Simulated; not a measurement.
# How the conductance of ZrN/ZnO/ZrN changes with thickness, part 5 of 6

How fast does the current through ZrN/ZnO/ZrN fall with each added layer? Both electrodes are ZrN rock salt(111); the barrier is ZnO wurtzite(0001) (whole bilayers). In the first transport cell, after relaxation, the nearest pair of electrode and barrier is Zr–O at 2.08 Å, along the normal, at the lower face and Zr–Zn at 2.98 Å, at a slant, at the upper one. All share a net of side 3.29 Å, which strains the lower electrode by +1.1 % and the barrier by +0.0 %, against typed lattice constants near PBE's. The first steps treat the bulk electrodes alone.

PBE DFT, plane waves, PAW files (the session's first sound run).

So far, transmission at the Fermi level (a spin, zone mean): step 4 (T(E) of the junction) 0.0177; step 5 (conductance, atomic planes in the barrier 4, gap between the electrodes 7.8 Å) 0.0285; step 6 (conductance on a fine mesh, 38 atoms) 0.0133. Also channels of the lower lead: step 4 1.38; step 6 1.39.

## (7) Conductance on a fine mesh, atomic planes in the barrier 12, gap between the electrodes 18.48 Å

Level of this step: PBE DFT, plane waves, PAW files; ballistic transmission by layer matching between semi-infinite leads.

System of this step: ZrN/ZnO/ZrN. The cell holds 42 atoms: 16 Zr, 14 N, 6 O and 6 Zn. Its edges and angles: a = 3.290 Å, b = 3.290 Å, c = 68.840 Å, α = 90.0°, β = 90.0°, γ = 120.0°. Regions: left electrode, 15 atoms (8 Zr and 7 N); barrier, 12 atoms (6 O and 6 Zn); right electrode, 15 atoms (8 Zr and 7 N). Vacuum lies along c.

Barrier layers are added or taken out in the middle, and the relaxed faces stay.

input.yaml reads:

```yaml
crystal:
  lattice:
    - [3.29, 0.0, 0.0]
    - [-1.645, 2.8492235785, 0.0]
    - [0.0, 0.0, 68.8400132587]
  atoms:
    - { symbol: Zr, position: [0.33333333, 0.66666667, 0.1016850472] }
    - { symbol: "N", position: [0.66666667, 0.33333333, 0.1207581875] }
    - { symbol: Zr, position: [0.0, 0.0, 0.1398313277] }
    - { symbol: "N", position: [0.33333333, 0.66666667, 0.158904468] }
    - { symbol: Zr, position: [0.66666667, 0.33333333, 0.1779776083] }
    - { symbol: "N", position: [0.0, 0.0, 0.1970507485] }
    - { symbol: Zr, position: [0.33333333, 0.66666667, 0.2161238888] }
    - { symbol: "N", position: [0.66666667, 0.33333333, 0.235197029] }
    - { symbol: Zr, position: [0.0, 0.0, 0.2542701693] }
    - { symbol: "N", position: [0.33333333, 0.66666667, 0.2733433095] }
    - { symbol: Zr, position: [0.66666667, 0.33333333, 0.2924164498] }
    - { symbol: "N", position: [0.0, 0.0, 0.3114895901] }
    - { symbol: Zr, position: [0.33333333, 0.66666667, 0.3305627303] }
    - { symbol: "N", position: [0.66666667, 0.33333333, 0.3496358706] }
    - { symbol: Zr, position: [0.0, 0.0, 0.3658512236] }
    - { symbol: O, position: [0.0, 0.0, 0.3960591074] }
    - { symbol: Zn, position: [0.33333333, 0.66666667, 0.4060615221] }
    - { symbol: O, position: [0.33333333, 0.66666667, 0.4343903955] }
    - { symbol: Zn, position: [0.0, 0.0, 0.4447446315] }
    - { symbol: O, position: [0.0, 0.0, 0.4732582094] }
    - { symbol: Zn, position: [0.33333333, 0.66666667, 0.4833970422] }
    - { symbol: O, position: [0.33333333, 0.66666667, 0.5119455281] }
    - { symbol: Zn, position: [0.0, 0.0, 0.522299764] }
    - { symbol: O, position: [0.0, 0.0, 0.5508133419] }
    - { symbol: Zn, position: [0.33333333, 0.66666667, 0.5609521747] }
    - { symbol: O, position: [0.33333333, 0.66666667, 0.5895006606] }
    - { symbol: Zn, position: [0.0, 0.0, 0.6009354176] }
    - { symbol: Zr, position: [0.33333333, 0.66666667, 0.6342291756] }
    - { symbol: "N", position: [0.66666667, 0.33333333, 0.6503641294] }
    - { symbol: Zr, position: [0.0, 0.0, 0.6694372697] }
    - { symbol: "N", position: [0.33333333, 0.66666667, 0.6885104099] }
    - { symbol: Zr, position: [0.66666667, 0.33333333, 0.7075835502] }
    - { symbol: "N", position: [0.0, 0.0, 0.7266566905] }
    - { symbol: Zr, position: [0.33333333, 0.66666667, 0.7457298307] }
    - { symbol: "N", position: [0.66666667, 0.33333333, 0.764802971] }
    - { symbol: Zr, position: [0.0, 0.0, 0.7838761112] }
    - { symbol: "N", position: [0.33333333, 0.66666667, 0.8029492515] }
    - { symbol: Zr, position: [0.66666667, 0.33333333, 0.8220223917] }
    - { symbol: "N", position: [0.0, 0.0, 0.841095532] }
    - { symbol: Zr, position: [0.33333333, 0.66666667, 0.8601686723] }
    - { symbol: "N", position: [0.66666667, 0.33333333, 0.8792418125] }
    - { symbol: Zr, position: [0.0, 0.0, 0.8983149528] }
kpoints:
  mp_grid: { grid: [12, 12, 1] }
scf:
  occupations: { method: fermi_dirac, width: 0.1 }
  max_iter: 150
hamiltonian:
  xc: pbe
output:
  transmission:
    kmesh: [30, 30]
    e_range: [-0.26, 0.27]
    de: 0.0375
    leads: [[6, 8], [34, 36]]
```

On the command line:

```
$ dft run input.yaml --threads 4 --pin off --max-ram 12288MiB --backend cpu --events-out ev --progress --plain --runs-dir out
```

Numbers of over 12 decimals in the logs are rounded to 6 here.

The program printed:

```text
[...]
Crystal: 42 atoms, lattice volume = 645.303 Å³
Basis set: ecut = 420 eV, 12867 PW (Γ)
Bands: 227, of which v1, the nominal top of the filled ones, is band 185 counted from 1 (184 counted from 0)
Symmetry: 6 space group operations
[...]
k-points: 19 of 144 (time reversal used)
[...]
crystal 1  : N1Zr1, at the sites [34, 36], period 2.6260 Å, over 18.38 Å; its Hamiltonian steps by up to 24.1 meV
[...]
filled         : 7.1 meV under the level at which it is neutral
    channels       : 1.386667e0 a spin
[...]
slowest decay  : 0.2757 /Å at (0.3333, 0.3333)
  junction   : crystal 0 to crystal 1, 17.36 to 51.48 Å
    transmission   : 7.085851e-3 a spin
[...]
resistance     : 1.6275e-1 Ω µm² beyond half of each lead's own
[key lines of the parts left out:]
SCF converged after 11 iterations
Free energy (F): -95684.858716 eV
Fermi energy:    11.461308 eV
```

Run time: 7.1 min. Hardware: 4 threads of Arm Neoverse V1, shared host; peak memory 4.1 GiB; 26 min of CPU time.

G = 6.1e12 S/m² (1/G = 0.164 Ω µm²), 0.54 times the step before of this kind. The largest error estimate is 58 %, from the leads' potential steps. In the worse lead the potential repeats within 32 meV, which the program flags as too much for a lead, so G carries that doubt.

## (8) Conductance on a fine mesh, atomic planes in the barrier 16, gap between the electrodes 23.81 Å

System of this step: ZrN/ZnO/ZrN. The cell holds 46 atoms: 16 Zr, 14 N, 8 O and 8 Zn. Cell: a = 3.290 Å, b = 3.290 Å, c = 74.179 Å, α = 90.0°, β = 90.0°, γ = 120.0°. Regions: left electrode, 15 atoms (8 Zr and 7 N); barrier, 16 atoms (8 O and 8 Zn); right electrode, 15 atoms (8 Zr and 7 N). Vacuum lies along c.

Barrier layers are added or taken out in the middle, and the relaxed faces stay.

input.yaml reads:

```yaml
crystal:
  lattice:
    - [3.29, 0.0, 0.0]
    - [-1.645, 2.8492235785, 0.0]
    - [0.0, 0.0, 74.1789096105]
  atoms:
    - { symbol: Zr, position: [0.33333333, 0.66666667, 0.0943664451] }
    - { symbol: "N", position: [0.66666667, 0.33333333, 0.1120668297] }
    - { symbol: Zr, position: [0.0, 0.0, 0.1297672142] }
    - { symbol: "N", position: [0.33333333, 0.66666667, 0.1474675988] }
    - { symbol: Zr, position: [0.66666667, 0.33333333, 0.1651679834] }
    - { symbol: "N", position: [0.0, 0.0, 0.182868368] }
    - { symbol: Zr, position: [0.33333333, 0.66666667, 0.2005687526] }
    - { symbol: "N", position: [0.66666667, 0.33333333, 0.2182691372] }
    - { symbol: Zr, position: [0.0, 0.0, 0.2359695218] }
    - { symbol: "N", position: [0.33333333, 0.66666667, 0.2536699063] }
    - { symbol: Zr, position: [0.66666667, 0.33333333, 0.2713702909] }
    - { symbol: "N", position: [0.0, 0.0, 0.2890706755] }
    - { symbol: Zr, position: [0.33333333, 0.66666667, 0.3067710601] }
    - { symbol: "N", position: [0.66666667, 0.33333333, 0.3244714447] }
    - { symbol: Zr, position: [0.0, 0.0, 0.3395197262] }
    - { symbol: O, position: [0.0, 0.0, 0.3675534508] }
    - { symbol: Zn, position: [0.33333333, 0.66666667, 0.3768359594] }
    - { symbol: O, position: [0.33333333, 0.66666667, 0.403125912] }
    - { symbol: Zn, position: [0.0, 0.0, 0.4127349201] }
    - { symbol: O, position: [0.0, 0.0, 0.4391962834] }
    - { symbol: Zn, position: [0.33333333, 0.66666667, 0.4486053916] }
    - { symbol: O, position: [0.33333333, 0.66666667, 0.4750991505] }
    - { symbol: Zn, position: [0.0, 0.0, 0.4847081586] }
    - { symbol: O, position: [0.0, 0.0, 0.5111695219] }
    - { symbol: Zn, position: [0.33333333, 0.66666667, 0.5205786301] }
    - { symbol: O, position: [0.33333333, 0.66666667, 0.547072389] }
    - { symbol: Zn, position: [0.0, 0.0, 0.556681397] }
    - { symbol: O, position: [0.0, 0.0, 0.5831427604] }
    - { symbol: Zn, position: [0.33333333, 0.66666667, 0.5925518686] }
    - { symbol: O, position: [0.33333333, 0.66666667, 0.6190456275] }
    - { symbol: Zn, position: [0.0, 0.0, 0.629657388] }
    - { symbol: Zr, position: [0.33333333, 0.66666667, 0.6605548864] }
    - { symbol: "N", position: [0.66666667, 0.33333333, 0.6755285553] }
    - { symbol: Zr, position: [0.0, 0.0, 0.6932289399] }
    - { symbol: "N", position: [0.33333333, 0.66666667, 0.7109293245] }
    - { symbol: Zr, position: [0.66666667, 0.33333333, 0.7286297091] }
    - { symbol: "N", position: [0.0, 0.0, 0.7463300937] }
    - { symbol: Zr, position: [0.33333333, 0.66666667, 0.7640304782] }
    - { symbol: "N", position: [0.66666667, 0.33333333, 0.7817308628] }
    - { symbol: Zr, position: [0.0, 0.0, 0.7994312474] }
    - { symbol: "N", position: [0.33333333, 0.66666667, 0.817131632] }
    - { symbol: Zr, position: [0.66666667, 0.33333333, 0.8348320166] }
    - { symbol: "N", position: [0.0, 0.0, 0.8525324012] }
    - { symbol: Zr, position: [0.33333333, 0.66666667, 0.8702327858] }
    - { symbol: "N", position: [0.66666667, 0.33333333, 0.8879331703] }
    - { symbol: Zr, position: [0.0, 0.0, 0.9056335549] }
kpoints:
  mp_grid: { grid: [12, 12, 1] }
scf:
  occupations: { method: fermi_dirac, width: 0.1 }
  max_iter: 150
hamiltonian:
  xc: pbe
output:
  transmission:
    kmesh: [30, 30]
    e_range: [-0.26, 0.27]
    de: 0.0375
    leads: [[6, 8], [38, 40]]
```

The program printed:

```text
[...]
Crystal: 46 atoms, lattice volume = 695.349 Å³
Basis set: ecut = 420 eV, 13843 PW (Γ)
Bands: 249, of which v1, the nominal top of the filled ones, is band 203 counted from 1 (202 counted from 0)
Symmetry: 6 space group operations
[...]
k-points: 19 of 144 (time reversal used)
[...]
channels       : 1.386667e0 a spin
[...]
slowest decay  : 0.2741 /Å at (0.3333, 0.3333)
[...]
filled         : 10.5 meV under the level at which it is neutral
    channels       : 1.386667e0 a spin
[...]
slowest decay  : 0.2768 /Å at (0.3333, 0.3333)
  junction   : crystal 0 to crystal 1, 17.36 to 56.53 Å
    transmission   : 3.617921e-3 a spin
[...]
resistance     : 5.4716e-1 Ω µm² beyond half of each lead's own
[key lines of the parts left out:]
SCF converged after 12 iterations
Free energy (F): -103458.531475 eV
Fermi energy:    11.181866 eV
```

Run time: 8.2 min. Hardware: 4 threads; peak memory 4.7 GiB; 32 min of CPU time.

One spin. Table of transmission, zone mean by energy, zero at the Fermi level:

```csv
energy (eV),"transmission, zone mean"
-0.260,5.8e-4
-0.223,8.9e-5
-0.185,1.6e-4
-0.147,9.7e-4
-0.110,0.00197
-0.072,0.00118
-0.035,0.00167
0.003,0.00362
0.040,0.00197
0.077,0.00271
0.115,0.00269
0.152,0.00260
0.190,0.00297
0.228,0.00281
0.265,0.00336
```

G = 1.8e12 S/m² (1/G = 0.548 Ω µm²), 0.30 times the step before of this kind. The largest error estimate is 46 %, from the leads' potential steps. In the worse lead the potential repeats within 41 meV, which the program flags as too much for a lead, so G carries that doubt.

## (9) Comparing the runs

Times are for 4 threads of Arm Neoverse V1, shared host. Results by setting:

```csv
no.,gap between the electrodes (Å),junction conductance (S/m²),resistance-area product beyond the leads (Ω um²),time,memory (GiB)
1,7.8,2.40e13,0.04087,4.8 min,3.0
2,13.14,1.14e13,0.08675,5.4 min,3.5
3,18.48,6.11e12,0.1628,7.1 min,4.1
4,23.81,1.82e12,0.5472,8.2 min,4.7
```

The runs together. Table of transmission, zone mean by energy, zero at the Fermi level:

```csv
energy (eV),7.8,13.14,18.48,23.81
-0.260,0.0204,0.00193,3.1e-4,5.8e-4
-0.223,0.0219,0.00234,4.7e-4,8.9e-5
-0.185,0.0220,0.00147,9.8e-4,1.6e-4
-0.147,0.0221,0.00352,0.00244,9.7e-4
-0.110,0.0236,0.00458,0.00478,0.00197
-0.072,0.0251,0.00844,0.00556,0.00118
-0.035,0.0303,0.0116,0.00596,0.00167
0.003,0.0285,0.0133,0.00709,0.00362
0.040,0.0324,0.0139,0.00652,0.00197
0.077,0.0315,0.0265,0.00963,0.00271
0.115,0.0335,0.0289,0.00876,0.00269
0.152,0.0366,0.0298,0.00789,0.00260
0.190,0.0364,0.0296,0.00836,0.00297
0.228,0.0372,0.0316,0.00865,0.00281
0.265,0.0394,0.0426,0.0105,0.00336
```

## (10) Fit against thickness

This step: Fit of the logarithm of the conductance against the barrier's thickness, from PBE DFT, plane waves, PAW files.

No new run: the logarithm is fitted against the thickness.

Numbers from this step:

| Property | Result |
| --- | --- |
| decay constant of the conductance | 0.16 Å⁻¹ |
| r.m.s. misfit of ln G | 0.14 |

From the end points alone, β = ln(2.4e+13 / 1.82e+12) / 16.01 Å = 2.57 / 16.01 Å = 0.16 Å⁻¹. One end point carries an error estimate of 47 %; a factor of 1.5 on it would move β by 0.02 Å⁻¹.

## (11) A repeat with changed settings, 38 atoms

This step: PBE DFT, plane waves, PAW files; ballistic transmission by layer matching between semi-infinite leads; changed: output.transmission.leads = [[0, 19], [1, 37]].

System of this step: ZrN/ZnO/ZrN. The cell holds 38 atoms: 16 Zr, 14 N, 4 O and 4 Zn. Its edges and angles: a = 3.290 Å, b = 3.290 Å, c = 63.501 Å, α = 90.0°, β = 90.0°, γ = 120.0°. Regions: left electrode, 15 atoms (8 Zr and 7 N); barrier, 8 atoms (4 O and 4 Zn); right electrode, 15 atoms (8 Zr and 7 N). Vacuum lies along c.

The setting was drawn as a possible misstep, on purpose. Where the input is shown as a difference, that is against the step before, not the twin.

input.yaml reads:

```yaml
crystal:
  lattice:
    - [3.29, 0.0, 0.0]
    - [-1.645, 2.8492235785, 0.0]
    - [0.0, 0.0, 63.501116907]
  atoms:
    - { symbol: Zr, position: [0.33333333, 0.66666667, 0.1102342816] }
    - { symbol: "N", position: [0.66666667, 0.33333333, 0.1309110081] }
    - { symbol: Zr, position: [0.0, 0.0, 0.1515877346] }
    - { symbol: "N", position: [0.33333333, 0.66666667, 0.1722644611] }
    - { symbol: Zr, position: [0.66666667, 0.33333333, 0.1929411876] }
    - { symbol: "N", position: [0.0, 0.0, 0.2136179142] }
    - { symbol: Zr, position: [0.33333333, 0.66666667, 0.2342946407] }
    - { symbol: "N", position: [0.66666667, 0.33333333, 0.2549713672] }
    - { symbol: Zr, position: [0.0, 0.0, 0.2756480937] }
    - { symbol: "N", position: [0.33333333, 0.66666667, 0.2963248202] }
    - { symbol: Zr, position: [0.66666667, 0.33333333, 0.3170015468] }
    - { symbol: "N", position: [0.0, 0.0, 0.3376782733] }
    - { symbol: Zr, position: [0.33333333, 0.66666667, 0.3583549998] }
    - { symbol: "N", position: [0.66666667, 0.33333333, 0.3790317263] }
    - { symbol: Zr, position: [0.0, 0.0, 0.3966103954] }
    - { symbol: O, position: [0.0, 0.0, 0.429358026] }
    - { symbol: Zn, position: [0.33333333, 0.66666667, 0.4402014001] }
    - { symbol: O, position: [0.33333333, 0.66666667, 0.4709120413] }
    - { symbol: Zn, position: [0.0, 0.0, 0.4821368162] }
    - { symbol: O, position: [0.0, 0.0, 0.5130476911] }
    - { symbol: Zn, position: [0.33333333, 0.66666667, 0.5240389526] }
    - { symbol: O, position: [0.33333333, 0.66666667, 0.5549876704] }
    - { symbol: Zn, position: [0.0, 0.0, 0.5673838118] }
    - { symbol: Zr, position: [0.33333333, 0.66666667, 0.6034767634] }
    - { symbol: "N", position: [0.66666667, 0.33333333, 0.6209682737] }
    - { symbol: Zr, position: [0.0, 0.0, 0.6416450002] }
    - { symbol: "N", position: [0.33333333, 0.66666667, 0.6623217267] }
    - { symbol: Zr, position: [0.66666667, 0.33333333, 0.6829984532] }
    - { symbol: "N", position: [0.0, 0.0, 0.7036751798] }
    - { symbol: Zr, position: [0.33333333, 0.66666667, 0.7243519063] }
    - { symbol: "N", position: [0.66666667, 0.33333333, 0.7450286328] }
    - { symbol: Zr, position: [0.0, 0.0, 0.7657053593] }
    - { symbol: "N", position: [0.33333333, 0.66666667, 0.7863820858] }
    - { symbol: Zr, position: [0.66666667, 0.33333333, 0.8070588124] }
    - { symbol: "N", position: [0.0, 0.0, 0.8277355389] }
    - { symbol: Zr, position: [0.33333333, 0.66666667, 0.8484122654] }
    - { symbol: "N", position: [0.66666667, 0.33333333, 0.8690889919] }
    - { symbol: Zr, position: [0.0, 0.0, 0.8897657184] }
kpoints:
  mp_grid: { grid: [12, 12, 1] }
scf:
  occupations: { method: fermi_dirac, width: 0.1 }
  max_iter: 150
hamiltonian:
  xc: pbe
output:
  transmission:
    kmesh: [12, 12]
    e_range: [-2, 3]
    de: 0.1
    leads: [[0, 19], [1, 37]]
  dos: { projected: true, e_range: [-6, 5], de: 0.05 }
  write_potential: true
  write_density: true
  volumetric_format: npy
```

The program printed:

```text
Error: inconsistent input (output.transmission.leads, crystal): the sites of the lead [0, 19] differ in their species, or no multiple of their step up to half the cell repeats the moments and Hubbard potentials there.
List the leads and leave barriers out. Name each by two sites of one ion a step apart, counted from 0. A search, which can't tell a lead from a barrier or a film with its gap, finds:
  [5, 7]  Zr1N1, period 2.6260 Å from a height of 14.73 Å
  [30, 32]  Zr1N1, period 2.6260 Å from a height of 45.85 Å
```

Run time: 0.07 s. Hardware: 4 threads; peak memory 0.11 GiB.

The input was rejected at the start.

The program's message: “Error: inconsistent input (output.transmission.leads, crystal): the sites of the lead [0, 19] differ in their species, or no multiple of their step up to half the cell repeats the moments and Hubbard …”

The change that led to it: output.transmission.leads = [[0, 19], [1, 37]].

(Continued in part 6 of 6.)

[Logs are printed without paths, hosts, clocks, repeated set-up lines and the standing remarks that a program may print on its own settings, such as how far it seeks lower states.]

[Hosts, paths, dates, database ids (printed as entryN), source tags and the programs' standing remarks are cut or masked in the printed files.]
